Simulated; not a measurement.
# Nb2COF MXene monolayer: dipole of the cell against applied field, fitted and tested on a withheld row

System: Nb2COF MXene monolayer, 1 F, 2 Nb, 1 C and 1 O in the cell. Cell as run: a = 3.126, b = 3.126, c = 22.881 Å, angles 90.0, 90.0, 120.0°, 5 atoms. From the study “Nb2COF MXene monolayer in a perpendicular field”.

Method: plane-wave DFT, PBE-D4, built-in PAW; response to a field along the normal, atoms held. The program's warnings: vacuum below Fermi and xc potential rough in thin density. There is no gap over 0.03 eV, with or without the field. The first relaxation ran with spin and lost its moment, and the later runs have none; other magnetic states were not tried. Spin-orbit coupling is left out.

Computed values, one withheld:

```tsv
applied field (V/Å)	dipole of the cell (e·Å)
-0.3	-0.1300
-0.1	-0.0782
0	-0.0524
0.1	?
0.5	0.0769
```

**Question.** Choose a law, fit it, and give the withheld dipole of the cell (applied field = 0.1 V/Å).

**Law.** In a weak field the induced dipole is proportional to the field, so the points should lie on a straight line whose intercept is the permanent dipole. In symbols, p = c0 + c1 F, with dipole of the cell in e·Å.

**Fit.** Least squares on 4 rows: the means are 0.025 for F and -0.045925 for the value; the sums about the means are Sxx = 0.3475 and Sxy = 0.0898625. So c1 = Sxy/Sxx = 0.258597 and c0 = -0.045925 − c1 × 0.025 = -0.05239.

```tsv
applied field (V/Å)	computed	fit	computed − fit
-0.3	-0.1300	-0.12997	-0.00003
-0.1	-0.0782	-0.07825	0.00005
0	-0.0524	-0.05239	-0.00001
0.5	0.0769	0.07691	-0.00001
```

The slope, 0.259 e Å²/V, is the response of the cell; times 14.40 eV Å it is a polarisability volume α of 3.72 Å³. Over the cell's area of 8.465 Å², 4πα/A = 5.53 Å, which in a slab model is d (1 − 1/ε).

**Prediction.** At applied field = 0.1 V/Å the law predicts -0.02653 e·Å. The computed value is -0.0265 e·Å, within one unit of its last digit of the prediction. The row lies between fitted rows, so this is an interpolation. The miss is of the size of the rounding of the printed values.

Wall times in the study that this comes from, which may hold more runs than are used here (PBE-D4, Nb2COF, 5 atoms, k-mesh 18×18×1, cutoff 420 eV), all on 2 threads of Intel Xeon 6975P-C (Granite Rapids), shared host:

| run | runs | wall time |
| --- | --- | --- |
| SCF, bands and DOS | 2 | 28 to 29 s each |
| SCF and bands | 3 | 13 to 15 s each |

[Logs are printed without paths, hosts, clocks, repeated set-up lines and the standing remarks that a program may print on its own settings, such as how far it seeks lower states.]

[Hosts, paths, dates, database ids (printed as entryN), source tags and the programs' standing remarks are cut or masked in the printed files.]

[Maps of the electrostatic potential energy from the program leave out the sawtooth potential of an applied field or a dipole correction, so their vacuum need not be flat; planar profiles and work functions include it.]
